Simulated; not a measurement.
# Decaying states in the gap of Rb3H3N2, part 3 of 3

Aim: relax a made-up compound, Rb3H3N2, and see how good a tunnel barrier it would be. It is built by putting Rb for Li in the Li3H3N2 structure of space group Pm, with the volume rescaled by atomic radii. The parent structure comes from the Materials Project.

r2SCAN DFT, plane waves, PAW files (the session's first sound run).

So far, gap on the k-mesh (eV): step 3 (band edges) 0.432; step 4 (complex bands, plane (100), k-mesh 6×4×4) 0.432.

The structure was built from a prototype and need not be the compound's stable phase.

## (6) Band edges at another level, cutoff 420 eV

This step: LDA DFT, plane waves, PAW files.

The edges again with LDA, at the same atoms. Against that run the cutoff is 420 eV against 500.

input.yaml reads:

```yaml
crystal:
  lattice:
    - [5.3748929114, 0.0, -0.1523907561]
    - [0.0, 4.6455396855, 0.0]
    - [-0.4462798838, 0.0, 7.2362759761]
  atoms:
    - { symbol: Rb, position: [0.4825359768, 0.0, 0.7760763303] }
    - { symbol: Rb, position: [0.9692827518, 0.5, 0.6993477615] }
    - { symbol: Rb, position: [0.5328610929, 0.0, 0.2810617227] }
    - { symbol: H, position: [0.0127621292, 0.1712621281, 0.0647106182] }
    - { symbol: H, position: [0.3338092779, 0.5, 0.4318713469] }
    - { symbol: H, position: [0.0127621292, 0.8287378719, 0.0647106182] }
    - { symbol: "N", position: [1.0077544074, 0.0, 0.9751938874] }
    - { symbol: "N", position: [0.4862322348, 0.5, 0.5310287147] }
kpoints:
  mp_grid: { grid: [6, 6, 4] }
  band_path: { path: [VBM, CBM], npoints: 30 }
scf:
  occupations: { method: fixed }
hamiltonian:
  xc: lda
output:
  eigenvalues: true
```

Run with:

```console
> dft run input.yaml --threads 2 --pin off --max-ram 4096MiB --backend cpu --events-out ev --progress --plain --runs-dir out
```

Numbers of over 12 decimals in the logs are rounded to 6 here.

The log of the run:

```text
[...]
Crystal: 8 atoms, lattice volume = 180.369 Å³
Basis set: ecut = 420 eV, 3517 PW (Γ)
Bands: 28, of which v1, the nominal top of the filled ones, is band 20 counted from 1 (19 counted from 0)
Symmetry: 2 space group operations
[...]
k-points: 56 of 144 (time reversal used)
[...]
SCF iter   1: F=—  HF=-10308.408064 eV  |F-HF|=—  |Δ(HF+E_count)|=         —  Δρ=8.84e-3  dr2=1.86e-1  ethr=1.77e-3  ⟨swp⟩=5.0  Hψ=6712  notcnv=0  defer=326
[...]
SCF iter   8: F=-10308.361491 eV  HF=-10308.361491 eV  |F-HF|=3.59e-8  |Δ(HF+E_count)|=   8.48e-7  Δρ=3.67e-6  dr2=3.73e-8  ethr=2.50e-10  ⟨swp⟩=11.1  Hψ=9407  notcnv=0
SCF 1 converged in 8 iterations: F = -10308.361491 eV  dr2 = 3.73e-8
[...]
SCF converged after 8 iterations
Free energy (F): -10308.361491 eV
[...]
Internal energy: -10308.361491 eV  (E = F + TS)
E sigma→0 (E₀):  -10308.361491 eV
Fermi energy:    3.516177 eV
[...]
--- Band table (eV; the first three rows and the last of 56) ---
  k-point 0: bands = [... 16 lower, 0.2380, 1.8742, 3.1303, 3.4114, 3.5990, 5.8951, 6.9451, 7.7150, ... 4 higher]
  k-point 1: bands = [... 16 lower, 0.2064, 1.8825, 3.0345, 3.4295, 3.9960, 5.8410, 6.7257, 7.7694, ... 4 higher]
  k-point 2: bands = [... 16 lower, 0.1775, 1.8908, 2.9783, 3.4477, 4.6200, 5.2941, 6.7075, 7.7339, ... 4 higher]
  k-point 55: bands = [... 16 lower, 0.2971, 1.8141, 3.2668, 3.4713, 5.8726, 6.0204, 6.1332, 7.7124, ... 4 higher]
```

Wall time 43 s (2 threads of Intel Xeon Platinum 8259CL at 2.50GHz (Skylake/Cascade Lake), shared host); peak memory 0.55 GiB; 85 s of CPU time.

This step gave:

```yaml
free_energy: -10308.3615 eV
fermi_energy: 3.516 eV
gap_on_the_k_mesh: 0.08283 eV
gap_on_path: 0.08283 eV, by band count; negative where bands overlap
direct_gap_on_path: 0.1876 eV
```

Electronic bands along the path, in eV, zero at the Fermi level (highest filled level under fixed occupations); v1 is the highest filled band, c1 the lowest empty one:

```csv
point,v4,v3,v2,v1,c1,c2,c3,c4
VBM,-3.18,-1.55,-0.43,0.00,1.94,2.37,3.79,4.12
halfway,-3.22,-1.60,-0.42,-0.19,0.99,2.45,3.68,4.06
CBM,-3.28,-1.64,-0.39,-0.10,0.08,2.38,3.43,4.20
```

The searched edges give 0.0828 eV, as on the mesh.

For the gap on the k-mesh, step 3 gave 0.432 eV; this run, with LDA and cutoff 420 eV, gives 0.0828 eV.

## (7) A check of the settings

This step: r2SCAN DFT, plane waves, PAW files; complex bands by layer matching along the plane's normal; changed: output.transmission.e_range = [-1, 1], output.transmission.de = 0.1.

This run repeats an earlier one, its twin (the complex run, plane (100)), with two settings changed (output.transmission.e_range, output.transmission.de; files written aside). It is meant to test what the energy window and step decide. Where the input is shown as a difference, that is against the step before, not the twin.

input.yaml reads:

```yaml
crystal:
  lattice:
    - [4.645539686, 0.0, 0.0]
    - [0.0, 7.250024534, 0.0]
    - [0.0, -0.482956731, 5.355319743]
  atoms:
    - { symbol: Rb, position: [0.0, 0.7760763303, 0.4825359768] }
    - { symbol: Rb, position: [0.5, 0.6993477615, 0.9692827518] }
    - { symbol: Rb, position: [0.0, 0.2810617227, 0.5328610929] }
    - { symbol: H, position: [0.1712621281, 0.0647106182, 0.0127621292] }
    - { symbol: H, position: [0.5, 0.4318713469, 0.3338092779] }
    - { symbol: H, position: [0.8287378719, 0.0647106182, 0.0127621292] }
    - { symbol: "N", position: [0.0, 0.9751938874, 0.0077544074] }
    - { symbol: "N", position: [0.5, 0.5310287147, 0.4862322348] }
kpoints:
  mp_grid: { grid: [6, 4, 4] }
scf:
  occupations: { method: fixed }
hamiltonian:
  xc: r2scan
output:
  eigenvalues: true
  transmission:
    leads: [[0, 0]]
    kpoints: [[0.0, 0.0], [-0.5, 0.0]]
    e_range: [-1, 1]
    de: 0.1
```

The log of the run:

```text
[...]
Crystal: 8 atoms, lattice volume = 180.369 Å³
Basis set: ecut = 500 eV, 4593 PW (Γ), exchange–correlation on 144×216×160 points (64 copies of the dense FFT grid, shifted against one another)
Bands: 28, of which v1, the nominal top of the filled ones, is band 20 counted from 1 (19 counted from 0)
Symmetry: 2 space group operations
[...]
k-points: 40 of 96 (time reversal used)
[...]
SCF iter   1: F=—  HF=-10653.248058 eV  |F-HF|=—  |Δ(HF+E_count)|=         —  Δρ=6.25e-3  dr2=1.14e-1  dr2_τ=2.50e-1  ethr=1.77e-3  ⟨swp⟩=5.0  Hψ=4843  notcnv=0  defer=226
[...]
SCF iter   8: F=-10653.188387 eV  HF=-10653.188387 eV  |F-HF|=5.52e-8  |Δ(HF+E_count)|=   2.21e-7  Δρ=4.73e-6  dr2=5.68e-8  dr2_τ=2.05e-9  ethr=2.50e-10  ⟨swp⟩=11.4  Hψ=7343  notcnv=0
SCF 1 converged in 8 iterations: F = -10653.188387 eV  dr2 = 5.68e-8
[...]
transmission: 10 of 20 steps passed
transmission: 20 of 20 steps passed
SCF converged after 8 iterations
Free energy (F): -10653.188387 eV
[...]
Internal energy: -10653.188387 eV  (E = F + TS)
E sigma→0 (E₀):  -10653.188387 eV
Fermi energy:    3.816822 eV
[...]
--- Band table (eV; the first three rows and the last of 40) ---
  k-point 0: bands = [... 16 lower, 0.2578, 1.9264, 3.4570, 3.7248, 4.2488, 6.4320, 7.6983, 8.5493, ... 4 higher]
  k-point 1: bands = [... 16 lower, 0.2639, 1.8366, 3.4067, 3.7108, 4.8659, 6.4601, 7.5024, 8.2393, ... 4 higher]
  k-point 2: bands = [... 16 lower, 0.2805, 1.7690, 3.4023, 3.6981, 5.7279, 6.2576, 6.9082, 8.1422, ... 4 higher]
  k-point 39: bands = [... 16 lower, 0.3227, 1.8871, 3.6148, 3.7833, 6.3799, 6.6677, 6.6833, 8.5908, ... 4 higher]
--- Transmission ---
  basis      : 355 plane waves across, 10 finite elements along
  points     : 2, as listed
[...]
crystal 0  : Rb3N2H3, at the sites [0, 0], period 5.3553 Å: whole cells are its period
[...]
channels       : 0.000000e0 a spin
[...]
slowest decay  : 0.1500 /Å at (0.0000, 0.0000)
```

Elapsed: 59 s, on 2 threads; peak memory 1.3 GiB; 1.7 min of CPU time.

This step gave:

```yaml
free_energy: -10653.1884 eV
fermi_energy: 3.817 eV
gap_on_the_k_mesh: 0.4320 eV
```

K parallel (0, 0); values up to 1.5 1/Å, a degenerate pair printed once or twice; energies at which all values exceed this have no row. The Im kz of the slowest decaying states by energy, zero at the highest filled level on the SCF mesh:

```csv
energy (eV),decay 1 (Å⁻¹),decay 2 (Å⁻¹),decay 3 (Å⁻¹),decay 4 (Å⁻¹)
-1.000,0.364,0.556,0.766,0.814
-0.900,0.368,0.544,0.752,0.842
-0.800,0.374,0.522,0.741,0.876
-0.700,0.385,0.487,0.731,0.876
-0.600,0.411,0.431,0.723,0.849
-0.500,0.333,0.460,0.716,0.815
-0.400,0.225,0.510,0.708,0.775
-0.300,0.158,0.376,0.546,0.702
-0.200,0.194,0.424,0.570,0.628
-0.100,0.198,0.453,0.587,0.689
0.000,0.190,0.460,0.472,0.598
0.100,0.174,0.487,0.546,0.607
0.200,0.150,0.499,0.588,0.612
0.300,0.116,0.508,0.613,0.616
0.400,0.0585,0.515,0.618,0.629
0.500,0.522,0.619,0.639,0.655
0.600,0.527,0.618,0.645,0.649
0.700,0.531,0.617,0.643,0.649
0.800,0.535,0.614,0.637,0.651
0.900,0.538,0.611,0.631,0.651
1.000,0.541,0.606,0.625,0.650
```

K parallel (-0.5, 0); values up to 1.5 1/Å, a degenerate pair printed once or twice; energies at which all values exceed this have no row. Table of Im kz of the slowest decaying states by energy, zero at the highest filled level on the SCF mesh:

```csv
energy (eV),decay 1 (Å⁻¹),decay 2 (Å⁻¹),decay 3 (Å⁻¹),decay 4 (Å⁻¹)
-1.000,0.402,0.654,0.674,0.947
-0.900,0.397,0.637,0.672,0.939
-0.800,0.387,0.619,0.669,0.931
-0.700,0.369,0.600,0.666,0.924
-0.600,0.341,0.577,0.662,0.916
-0.500,0.294,0.552,0.658,0.908
-0.400,0.196,0.522,0.652,0.900
-0.300,0.486,0.645,0.892,0.938
-0.200,0.200,0.436,0.634,0.884
-0.100,0.353,0.433,0.615,0.876
0.000,0.0304,0.292,0.592,0.592
0.100,0.329,0.404,0.609,0.650
0.200,0.387,0.443,0.629,0.683
0.300,0.416,0.464,0.642,0.712
0.400,0.433,0.478,0.646,0.737
0.500,0.443,0.486,0.644,0.677
0.600,0.448,0.492,0.637,0.639
0.700,0.450,0.495,0.606,0.633
0.800,0.449,0.496,0.581,0.627
0.900,0.446,0.496,0.560,0.620
1.000,0.441,0.494,0.540,0.612
```

The least decay constant is 0.15 Å⁻¹ against 0.15 Å⁻¹ in the twin: no change within 1 %, at 0.60 times the CPU time.

## (8) Results

```yaml
band_gap: 0.432 eV
least_decay_constant_at_mid_gap_normal_to_100: 0.15 Å⁻¹
least_decay_constant_on_a_mesh_normal_to_100: 0.144 Å⁻¹
```

With r2SCAN, the slowest decay at the wavevectors tried is κ = 0.15 Å⁻¹, normal to (100). Through such a film the transmission near mid-gap falls as exp(−2κd), a factor of ten every 7.7 Å. A free electron under a barrier of half the gap would need a mass of 0.40 mₑ to decay at this rate. The compound is made up by substitution; its stability against other phases and against distortions of the cell's symmetry was not tested. r2SCAN still narrows gaps, if less than LDA and GGA do, so real decay constants are likely larger.

[Logs are printed without paths, hosts, clocks, repeated set-up lines and the standing remarks that a program may print on its own settings, such as how far it seeks lower states.]

[Hosts, paths, dates, database ids (printed as entryN), source tags and the programs' standing remarks are cut or masked in the printed files.]

[New means built here by substitution; the compound itself may be known and measured.]
